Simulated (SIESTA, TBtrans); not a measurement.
# Transport through 3 layers of MgO(001) between ordered CoFe, Fe at both faces (100) leads (relaxed at zero bias, lead layers held), part 2 of 4

Aim: how much does the transmission of 3 layers of MgO(001) between ordered CoFe, Fe at both faces (100) leads (relaxed at zero bias, lead layers held) hang on the level of theory, and what does each level cost? The current runs along the third cell vector; the first and last atoms are layers of the leads.

SIESTA 5.4.2 and TBtrans 5.4.2; PBE, numerical atomic orbitals (DZP), PseudoDojo norm-conserving files converted to PSML; other levels are named step by step (the session's first sound run).

So far. Step 2 (Relaxing the channel): The path lists 6 of the run's 7 geometries; the energy of the last one is missing from the table. From the first geometry to the last the energy changes by -0.126 eV.

### Step 3. One principal layer of the lead

This step: PBE, numerical atomic orbitals (DZP), PseudoDojo norm-conserving files converted to PSML; periodic bulk run (SIESTA 5.4.2).

System of this step: principal layer of the lead. The cell holds 6 atoms: 3 Co and 3 Fe. Cell: a = 2.857 Å, b = 2.857 Å, c = 8.571 Å, α = 90.0°, β = 90.0°, γ = 90.0°. The structure's axis is c.

The half-infinite leads enter through self-energies, which come from the Hamiltonian of one bulk principal layer. This run also gives the lead's Fermi level, to which the junction is matched.

File ELEC.fdf:

```
SystemLabel ELEC
NumberOfAtoms 6
NumberOfSpecies 4
%block ChemicalSpeciesLabel
  1 27 Co
  2 26 Fe
  3 8 O
  4 12 Mg
%endblock ChemicalSpeciesLabel
LatticeConstant 1.0 Ang
%block LatticeVectors
  2.857000 0.000000 0.000000
  0.000000 2.857000 0.000000
  0.000000 0.000000 8.571000
%endblock LatticeVectors
AtomicCoordinatesFormat Ang
%block AtomicCoordinatesAndAtomicSpecies
  0.000000 0.000000 0.714250 1
  1.428500 1.428500 2.142750 2
  0.000000 0.000000 3.571250 1
  1.428500 1.428500 4.999750 2
  0.000000 0.000000 6.428250 1
  1.428500 1.428500 7.856750 2
%endblock AtomicCoordinatesAndAtomicSpecies
%block DM.InitSpin
  1 1.80
  2 2.60
  3 1.80
  4 2.60
  5 1.80
  6 2.60
%endblock DM.InitSpin
XC.Functional GGA
XC.Authors PBE
PAO.BasisSize DZP
PAO.EnergyShift 0.01 Ry
PAO.SplitNorm 0.15
Mesh.Cutoff 300 Ry
ElectronicTemperature 300 K
Spin polarized
MaxSCFIterations 200
SCF.MustConverge true
SCF.DM.Tolerance 0.0001
SCF.H.Tolerance 0.001 eV
SCF.Mixer.Method Pulay
SCF.Mixer.Weight 0.05
SCF.Mixer.History 10
WriteMullikenPop 1
%block kgrid.MonkhorstPack
  10 0 0 0.0
  0 10 0 0.0
  0 0 12 0.0
%endblock kgrid.MonkhorstPack
Diag.ParallelOverK true
TS.HS.Save true
TS.DE.Save true
```

Launch:

```sh
OMP_NUM_THREADS=1 mpirun -n 4 siesta ELEC.fdf > periodic.lead.out
```

Output:

```text
[set-up: chosen lines alone; mixer, timer, moment and ruler lines and repeats of a warning are left out throughout]
                           *  WELCOME TO SIESTA  *
reinit: Reading from file ELEC.fdf
reinit: System Label: ELEC
Semicore shell(s) with  8 electrons included in the valence for Co
Semicore shell(s) with  8 electrons included in the valence for Fe
Semicore shell(s) with  8 electrons included in the valence for Mg
%block PAO.Basis                 # Define Basis set
# WARNING: This information might be incomplete!
Co                    5                    # Species label, number of l-shells
 n=3   0   1                         # n, l, Nzeta
   2.290
   1.000
 n=4   0   2                         # n, l, Nzeta
   6.393      4.640
   1.000      1.000
 n=3   1   1                         # n, l, Nzeta
   2.537
   1.000
 n=4   1   1                         # n, l, Nzeta
   6.393
   1.000
 n=3   2   2                         # n, l, Nzeta
   3.921      2.439
   1.000      1.000
Fe                    5                    # Species label, number of l-shells
 n=3   0   1                         # n, l, Nzeta
   2.379
   1.000
 n=4   0   2                         # n, l, Nzeta
   6.575      4.796
   1.000      1.000
 n=3   1   1                         # n, l, Nzeta
   2.635
   1.000
 n=4   1   1                         # n, l, Nzeta
   6.575
   1.000
 n=3   2   2                         # n, l, Nzeta
   4.098      2.575
   1.000      1.000
O                     2                    # Species label, number of l-shells
 n=2   0   2                         # n, l, Nzeta
   3.532      2.299
   1.000      1.000
 n=2   1   2 P   1                   # n, l, Nzeta, Polarization, NzetaPol
   4.300      2.782
   1.000      1.000
Mg                    4                    # Species label, number of l-shells
 n=2   0   1                         # n, l, Nzeta
   2.332
   1.000
 n=3   0   2                         # n, l, Nzeta
   7.124      5.248
   1.000      1.000
 n=2   1   1                         # n, l, Nzeta
   2.593
   1.000
 n=3   1   1                         # n, l, Nzeta
   7.124
   1.000
%endblock PAO.Basis
siesta: System type = bulk
initatomlists: Number of atoms, orbitals, and projectors:      6   114   108
redata: Spin configuration                          = collinear
redata: Mesh Cutoff                                 =   300.0000 Ry
redata: Max. number of SCF Iter                     =      200
Total number of electrons:    99.000000
siesta: k-grid: Number of k-points = 660
Attempting to read DM from file... Failed...
InitMesh: MESH = 30 x 30 x 90 = 81000
InitMesh: Mesh cutoff (required, used) =   300.000   304.736 Ry
[...]
iscf     Eharris(eV)        E_KS(eV)     FreeEng(eV)     dDmax    Ef(eV) dHmax(eV)
   scf:    1   -22648.617837   -22699.162567   -22699.171494  0.624144 -1.592092 15.077845
   scf:    2   -22710.876692   -22705.548266   -22705.557175  0.075113 -1.923840 10.775844
   scf:    3   -22721.283929   -22714.479311   -22714.488351  0.166903 -2.760389  7.239078
   scf:    4   -22720.404790   -22719.046419   -22719.055887  0.176059 -3.902819  0.433648
   scf:    5   -22719.002016   -22719.048084   -22719.057400  0.015869 -3.839229  0.818170
   scf:    6   -22719.214407   -22719.144905   -22719.153387  0.055373 -3.778981  0.276271
   scf:    7   -22719.153222   -22719.151033   -22719.159501  0.002804 -3.784052  0.080450
   scf:    8   -22719.129988   -22719.144880   -22719.153116  0.007463 -3.772074  0.305983
   scf:    9   -22719.145404   -22719.152385   -22719.160588  0.004854 -3.786022  0.110409
   scf:   10   -22719.153694   -22719.153527   -22719.161760  0.001749 -3.782825  0.006376
   scf:   11   -22719.153727   -22719.153617   -22719.161791  0.001178 -3.779878  0.005280
   scf:   12   -22719.153602   -22719.153612   -22719.161794  0.000246 -3.779827  0.004462
   scf:   13   -22719.153617   -22719.153614   -22719.161793  0.000091 -3.779852  0.004692
   scf:   14   -22719.153615   -22719.153615   -22719.161795  0.000041 -3.780135  0.001106
   scf:   15   -22719.153617   -22719.153616   -22719.161795  0.000021 -3.780087  0.000260
SCF Convergence by DM+H criterion
max |DM_out - DM_in|         :     0.0000208218
max |H_out - H_in|      (eV) :     0.0002597290
SCF cycle converged after 15 iterations
[...]
siesta: E_KS(eV) =           -22719.1536
[...]
Max    0.000000    constrained
[...]
siesta: Final energy (eV):
siesta:  Band Struct. =   -3644.181277
siesta:       Kinetic =   10247.347663
siesta:       Hartree =    5730.876837
siesta:         Edftu =       0.000000
siesta:       Eso     =       0.000000
siesta:    Ext. field =       0.000000
siesta:         Exch. =   -3558.206454
siesta:         Corr. =    -183.475102
siesta:     Bulk bias =       0.000000
siesta:   Exch.-corr. =   -3741.681556
siesta:  Ion-electron =  -22177.981966
siesta:       Ion-ion =  -12777.714595
siesta:       Ekinion =       0.000000
siesta: D3 dispersion =       0.000000
siesta:         Total =  -22719.153616
siesta:         Fermi =      -3.780087
[...]
WARNING: BASIS_ENTHALPY and BASIS_HARRIS_ENTHALPY files are deprecated. They will be removed in future releases.
[...]
Mulliken Atomic Populations:
Atom #   charge [q] valence [e]      Sz [e]  Species
     1    -0.008506   17.008506    1.734920  Co
     2     0.008506   15.991494    2.919109  Fe
     3    -0.008506   17.008506    1.734920  Co
     4     0.008506   15.991494    2.919109  Fe
     5    -0.008506   17.008506    1.734920  Co
     6     0.008506   15.991494    2.919109  Fe
-------------------------------------------
 Total     0.000000               13.962087
[...]
Job completed
Job completed
```

Run time: 58 s. Hardware: 4 MPI ranks of Arm Neoverse V2, shared host; peak memory 0.82 GiB.

This step gave:

```
free energy                                    : -22719.1618 eV
Fermi energy                                   : -3.780 eV
orbitals                                       : 114
largest coupling past the next principal layer : 0 eV
```

Mulliken moment by atom:

| atom | Mulliken moment (μB) |
| --- | --- |
| Co1 | 1.74 |
| Fe2 | 2.92 |
| Co3 | 1.74 |
| Fe4 | 2.92 |
| Co5 | 1.74 |
| Fe6 | 2.92 |

SIESTA lists orbital radii in bohr. The longest on the lead's atoms, 6.58 bohr, is 3.48 Å, so two such orbitals overlap up to 6.96 Å; the nearest atoms of layers two apart are 10.20 Å apart. The projectors of the pseudopotentials let the Hamiltonian reach a little farther than the overlap.

The open system couples each principal layer to its neighbours alone. The stored Hamiltonian has no element past the next layer.

### Step 4. The junction at zero bias, case PBE, DZP, periodic

This step: PBE, numerical atomic orbitals (DZP), PseudoDojo norm-conserving files converted to PSML; periodic run of the junction (SIESTA 5.4.2).

System of this step: 3 layers of MgO(001) between ordered CoFe, Fe at both faces (100) leads as built, then relaxed. The cell holds 23 atoms: 8 Co, 9 Fe, 3 O and 3 Mg. Its edges and angles: a = 2.857 Å, b = 2.857 Å, c = 31.516 Å, α = 90.0°, β = 90.0°, γ = 90.0°. Regions: left electrode layer, 6 atoms (3 Co and 3 Fe); scattering region, 11 atoms (2 Co, 3 Fe, 3 O and 3 Mg); right electrode layer, 6 atoms (3 Co and 3 Fe). The structure's axis is c.

The junction runs as a periodic cell, and its Hamiltonian is saved for the transmission.

File DEV.fdf:

```
SystemLabel DEV
NumberOfAtoms 23
NumberOfSpecies 4
%block ChemicalSpeciesLabel
  1 27 Co
  2 26 Fe
  3 8 O
  4 12 Mg
%endblock ChemicalSpeciesLabel
LatticeConstant 1.0 Ang
%block LatticeVectors
  2.857000 0.000000 0.000000
  0.000000 2.857000 0.000000
  0.000000 0.000000 31.516000
%endblock LatticeVectors
AtomicCoordinatesFormat Ang
%block AtomicCoordinatesAndAtomicSpecies
  0.000000 0.000000 0.714250 1
  1.428500 1.428500 2.142750 2
  0.000000 0.000000 3.571250 1
  1.428500 1.428500 4.999750 2
  0.000000 0.000000 6.428250 1
  1.428500 1.428500 7.856750 2
  0.000000 0.000000 9.292008 1
  1.428500 1.428500 10.632055 2
  1.428500 1.428500 12.871188 3
  0.000000 0.000000 12.831297 4
  0.000000 -0.000000 15.044716 3
  1.428500 1.428500 15.055730 4
  1.428500 1.428500 17.223700 3
  -0.000000 0.000000 17.278653 4
  1.428500 1.428500 19.467324 2
  -0.000000 0.000000 20.797807 1
  1.428500 1.428500 22.248066 2
  0.000000 0.000000 23.659250 1
  1.428500 1.428500 25.087750 2
  0.000000 0.000000 26.516250 1
  1.428500 1.428500 27.944750 2
  0.000000 0.000000 29.373250 1
  1.428500 1.428500 30.801750 2
%endblock AtomicCoordinatesAndAtomicSpecies
%block DM.InitSpin
  1 1.80
  2 2.60
  3 1.80
  4 2.60
  5 1.80
  6 2.60
  7 1.80
  8 2.60
  15 2.60
  16 1.80
  17 2.60
  18 1.80
  19 2.60
  20 1.80
  21 2.60
  22 1.80
  23 2.60
%endblock DM.InitSpin
XC.Functional GGA
XC.Authors PBE
PAO.BasisSize DZP
PAO.EnergyShift 0.01 Ry
PAO.SplitNorm 0.15
Mesh.Cutoff 300 Ry
ElectronicTemperature 300 K
Spin polarized
MaxSCFIterations 200
SCF.MustConverge true
SCF.DM.Tolerance 0.0001
SCF.H.Tolerance 0.001 eV
SCF.Mixer.Method Pulay
SCF.Mixer.Weight 0.05
SCF.Mixer.History 10
WriteMullikenPop 1
%block kgrid.MonkhorstPack
  10 0 0 0.0
  0 10 0 0.0
  0 0 2 0.0
%endblock kgrid.MonkhorstPack
%block TS.Elecs
  Left
  Right
%endblock TS.Elecs
%block TS.Elec.Left
  HS ELEC.TSHS
  DM-init bulk
  chemical-potential Left
  semi-inf-direction -A3
  electrode-position 1
  bulk true
  Eta 0.0001 eV
  Out-of-core true
  tbt.Out-of-core false
%endblock TS.Elec.Left
%block TS.Elec.Right
  HS ELEC.TSHS
  DM-init bulk
  chemical-potential Right
  semi-inf-direction +A3
  electrode-position end -1
  bulk true
  Eta 0.0001 eV
  Out-of-core true
  tbt.Out-of-core false
%endblock TS.Elec.Right
%block TS.ChemPots
  Left
  Right
%endblock TS.ChemPots
%block TS.ChemPot.Left
  mu V/2
  contour.eq
    begin
      C-Left
      T-Left
    end
%endblock TS.ChemPot.Left
%block TS.Contour.C-Left
  part circle
  from -120.0 eV + V/2 to -10 kT + V/2
  points 40
  method g-legendre
%endblock TS.Contour.C-Left
%block TS.Contour.T-Left
  part tail
  from prev to inf
  points 10
  method g-fermi
%endblock TS.Contour.T-Left
%block TS.ChemPot.Right
  mu -V/2
  contour.eq
    begin
      C-Right
      T-Right
    end
%endblock TS.ChemPot.Right
%block TS.Contour.C-Right
  part circle
  from -120.0 eV - V/2 to -10 kT - V/2
  points 40
  method g-legendre
%endblock TS.Contour.C-Right
%block TS.Contour.T-Right
  part tail
  from prev to inf
  points 10
  method g-fermi
%endblock TS.Contour.T-Right
TS.Elecs.Neglect.Principal true
TS.Contours.Eq.Pole 2.5 eV
%block TS.Contours.nEq
  neq
%endblock TS.Contours.nEq
%block TS.Contour.nEq.neq
  part line
  from -|V|/2 - 5 kT to |V|/2 + 5 kT
  delta 0.02 eV
  method mid-rule
%endblock TS.Contour.nEq.neq
Diag.ParallelOverK true
SaveElectrostaticPotential true
DM.UseSaveDM true
SolutionMethod diagon
TS.HS.Save true
```

Launch:

```sh
OMP_NUM_THREADS=1 mpirun -n 4 siesta DEV.fdf > periodic.scf0.out
```

Output:

```text
[set-up: chosen lines alone; mixer, timer, moment and ruler lines and repeats of a warning are left out throughout]
                           *  WELCOME TO SIESTA  *
reinit: Reading from file DEV.fdf
reinit: System Label: DEV
Semicore shell(s) with  8 electrons included in the valence for Co
Semicore shell(s) with  8 electrons included in the valence for Fe
Semicore shell(s) with  8 electrons included in the valence for Mg
# WARNING: This information might be incomplete!
siesta: System type = bulk
initatomlists: Number of atoms, orbitals, and projectors:     23   389   369
redata: Spin configuration                          = collinear
redata: Mesh Cutoff                                 =   300.0000 Ry
redata: Max. number of SCF Iter                     =      200
Total number of electrons:   328.000000
siesta: k-grid: Number of k-points = 116
Attempting to read DM from file... Failed...
InitMesh: MESH = 30 x 30 x 360 = 324000
InitMesh: Mesh cutoff (required, used) =   300.000   304.736 Ry
[...]
iscf     Eharris(eV)        E_KS(eV)     FreeEng(eV)     dDmax    Ef(eV) dHmax(eV)
   scf:    1   -69751.463218   -70062.664739   -70062.690306  0.623467 -1.762850 75.240923
   scf:    2   -30389.041060   -57420.559322   -57420.603756  0.956859 -2.799511977.172688
   scf:    3   -67671.750402   -70027.273677   -70027.320375  0.929472 -2.315590114.883571
   scf:    4   -70078.622024   -70093.035909   -70093.060657  0.217812 -2.431670 73.330298
   scf:    5   -70080.052866   -70101.647574   -70101.672265  0.075119 -2.526145 71.309872
   scf:    6   -70188.694003   -70154.644475   -70154.669455  0.109447 -3.008808 47.634119
   scf:    7   -70194.401460   -70187.880214   -70187.911926  0.159614 -3.554788 11.834573
   scf:    8   -70185.081984   -70189.370694   -70189.402682  0.082199 -3.675516 18.552023
   scf:    9   -70161.037871   -70180.043777   -70180.076772  0.048812 -3.888326 32.474292
   scf:   10   -70199.020495   -70194.820503   -70194.854054  0.067503 -3.821111  7.823173
   scf:   11   -70195.741330   -70195.663391   -70195.696206  0.019205 -3.853121  3.808622
   scf:   12   -70195.547290   -70195.740508   -70195.773597  0.026106 -3.880504  4.069272
   scf:   13   -70195.871229   -70195.887162   -70195.919732  0.008282 -3.867025  0.851702
   scf:   14   -70195.937266   -70195.913139   -70195.945366  0.004254 -3.857483  0.882482
   scf:   15   -70196.071037   -70195.999849   -70196.030742  0.015496 -3.828995  0.789109
   scf:   16   -70196.073063   -70196.036642   -70196.066428  0.011904 -3.801222  0.210358
   scf:   17   -70196.049734   -70196.043362   -70196.073009  0.002642 -3.795214  0.186286
   scf:   18   -70196.056186   -70196.050137   -70196.079727  0.003215 -3.790694  0.376718
   scf:   19   -70196.074346   -70196.062100   -70196.091988  0.007058 -3.785511  0.320203
   scf:   20   -70196.066639   -70196.064624   -70196.094672  0.001881 -3.784188  0.137968
   scf:   21   -70196.065742   -70196.065193   -70196.095303  0.000763 -3.782670  0.113099
   scf:   22   -70196.066512   -70196.065881   -70196.096088  0.000865 -3.781245  0.066612
   scf:   23   -70196.067893   -70196.066876   -70196.097261  0.001808 -3.776875  0.046806
   scf:   24   -70196.067802   -70196.067334   -70196.097856  0.001078 -3.774664  0.072958
   scf:   25   -70196.068082   -70196.067701   -70196.098358  0.001273 -3.772628  0.039311
   scf:   26   -70196.067819   -70196.067758   -70196.098489  0.000706 -3.771671  0.016728
   scf:   27   -70196.067766   -70196.067763   -70196.098516  0.000180 -3.771411  0.010440
   scf:   28   -70196.067724   -70196.067746   -70196.098536  0.000357 -3.770889  0.020694
   scf:   29   -70196.067721   -70196.067734   -70196.098550  0.000234 -3.770490  0.015897
   scf:   30   -70196.067722   -70196.067729   -70196.098554  0.000108 -3.770396  0.012247
   scf:   31   -70196.067713   -70196.067721   -70196.098558  0.000105 -3.770134  0.005564
   scf:   32   -70196.067705   -70196.067714   -70196.098561  0.000093 -3.769952  0.005832
   scf:   33   -70196.067700   -70196.067707   -70196.098563  0.000087 -3.769872  0.002944
   scf:   34   -70196.067695   -70196.067701   -70196.098563  0.000064 -3.769770  0.004045
   scf:   35   -70196.067686   -70196.067693   -70196.098564  0.000073 -3.769724  0.002387
   scf:   36   -70196.067689   -70196.067691   -70196.098564  0.000018 -3.769727  0.003066
   scf:   37   -70196.067670   -70196.067681   -70196.098565  0.000091 -3.769643  0.001344
   scf:   38   -70196.067669   -70196.067675   -70196.098565  0.000050 -3.769603  0.001611
   scf:   39   -70196.067670   -70196.067673   -70196.098566  0.000019 -3.769582  0.001207
   scf:   40   -70196.067664   -70196.067668   -70196.098566  0.000038 -3.769558  0.000676
SCF Convergence by DM+H criterion
max |DM_out - DM_in|         :     0.0000383491
max |H_out - H_in|      (eV) :     0.0006756893
SCF cycle converged after 40 iterations
[...]
siesta: E_KS(eV) =           -70196.0677
[...]
Max    0.192590    constrained
[...]
siesta: Final energy (eV):
siesta:  Band Struct. =  -11917.841640
siesta:       Kinetic =   32601.605684
siesta:       Hartree =   39320.983451
siesta:         Edftu =       0.000000
siesta:       Eso     =       0.000000
siesta:    Ext. field =       0.000000
siesta:         Exch. =  -10888.781887
siesta:         Corr. =    -572.498437
siesta:     Bulk bias =       0.000000
siesta:   Exch.-corr. =  -11461.280325
siesta:  Ion-electron = -112971.449471
siesta:       Ion-ion =  -17685.927008
siesta:       Ekinion =       0.000000
siesta: D3 dispersion =       0.000000
siesta:         Total =  -70196.067668
siesta:         Fermi =      -3.769558
siesta: Atomic forces (eV/Ang):
siesta:      1   -0.000000   -0.000000   -0.016920
siesta:      2    0.000000   -0.000000   -0.021159
siesta:      3    0.000000   -0.000000    0.027164
siesta:      4    0.000000   -0.000000   -0.029004
siesta:      5    0.000000    0.000000    0.034245
siesta:      6   -0.000000    0.000000   -0.113877
siesta:      7   -0.000000    0.000000   -0.157957
siesta:      8   -0.000000   -0.000000    0.001065
siesta:      9   -0.000000   -0.000000   -0.011462
siesta:     10    0.000000   -0.000000   -0.026302
siesta:     11   -0.000000    0.000000    0.046513
siesta:     12   -0.000000   -0.000000   -0.036944
siesta:     13    0.000000    0.000000   -0.008059
siesta:     14    0.000000    0.000000   -0.026187
siesta:     15   -0.000000   -0.000000    0.049410
siesta:     16   -0.000000   -0.000000    0.192590
siesta:     17   -0.000000    0.000000   -0.055292
siesta:     18    0.000000    0.000000    0.042270
siesta:     19   -0.000000   -0.000000    0.060615
siesta:     20   -0.000000   -0.000000    0.001847
siesta:     21   -0.000000    0.000000   -0.000508
siesta:     22   -0.000000    0.000000   -0.001300
siesta:     23    0.000000    0.000000    0.011131
siesta: ----------------------------------------
siesta:    Tot   -0.000000    0.000000   -0.038119
[...]
WARNING: BASIS_ENTHALPY and BASIS_HARRIS_ENTHALPY files are deprecated. They will be removed in future releases.
[...]
Mulliken Atomic Populations:
Atom #   charge [q] valence [e]      Sz [e]  Species
     1    -0.008896   17.008896    1.732718  Co
     2     0.008937   15.991063    2.915450  Fe
     3    -0.010903   17.010903    1.730589  Co
     4     0.011622   15.988378    2.918608  Fe
     5    -0.013535   17.013535    1.726488  Co
     6     0.020120   15.979880    2.896258  Fe
     7    -0.060847   17.060847    1.731995  Co
     8     0.107778   15.892222    2.975848  Fe
     9    -0.912491    6.912491    0.033084  O
    10     0.866070    9.133930   -0.058922  Mg
    11    -1.002730    7.002730    0.003436  O
    12     0.987555    9.012445    0.009972  Mg
    13    -0.915351    6.915351    0.033067  O
    14     0.860852    9.139148   -0.058964  Mg
    15     0.103952   15.896048    2.967717  Fe
    16    -0.058985   17.058985    1.731404  Co
    17     0.021513   15.978487    2.893096  Fe
    18    -0.015573   17.015573    1.727218  Co
    19     0.012597   15.987403    2.917039  Fe
    20    -0.010793   17.010793    1.731474  Co
    21     0.009063   15.990937    2.914824  Fe
    22    -0.008554   17.008554    1.732611  Co
    23     0.008600   15.991400    2.920139  Fe
-------------------------------------------
 Total     0.000000               40.125149
[...]
Job completed
Job completed
```

Elapsed: 8.7 min, on 4 MPI ranks; peak memory 1.2 GiB.

This step gave:

* free energy: -70196.0986 eV
* Fermi energy: -3.770 eV
* orbitals: 389

Mulliken moment by atom:

| atom | Mulliken moment (μB) |
| --- | --- |
| Co1 | 1.73 |
| Fe2 | 2.92 |
| Co3 | 1.73 |
| Fe4 | 2.92 |
| Co5 | 1.73 |
| Fe6 | 2.90 |
| Co7 | 1.73 |
| Fe8 | 2.98 |
| O9 | 0.03 |
| Mg10 | -0.06 |
| O11 | 0.00 |
| Mg12 | 0.01 |
| O13 | 0.03 |
| Mg14 | -0.06 |
| Fe15 | 2.97 |
| Co16 | 1.73 |
| Fe17 | 2.89 |
| Co18 | 1.73 |
| Fe19 | 2.92 |
| Co20 | 1.73 |
| Fe21 | 2.92 |
| Co22 | 1.73 |
| Fe23 | 2.92 |

This run is periodic; the leads' self-energies come in only at the next step.

(Part 2 of 4 ends here.)

[Logs are printed without paths, hosts, clocks, repeated set-up lines and the standing remarks that a program may print on its own settings, such as how far it seeks lower states.]

[Hosts, paths, dates, database ids (printed as entryN), source tags and the programs' standing remarks are cut or masked in the printed files.]

[The hand estimate by Mott's formula is printed only where it lies within 25 % of the full integral.]
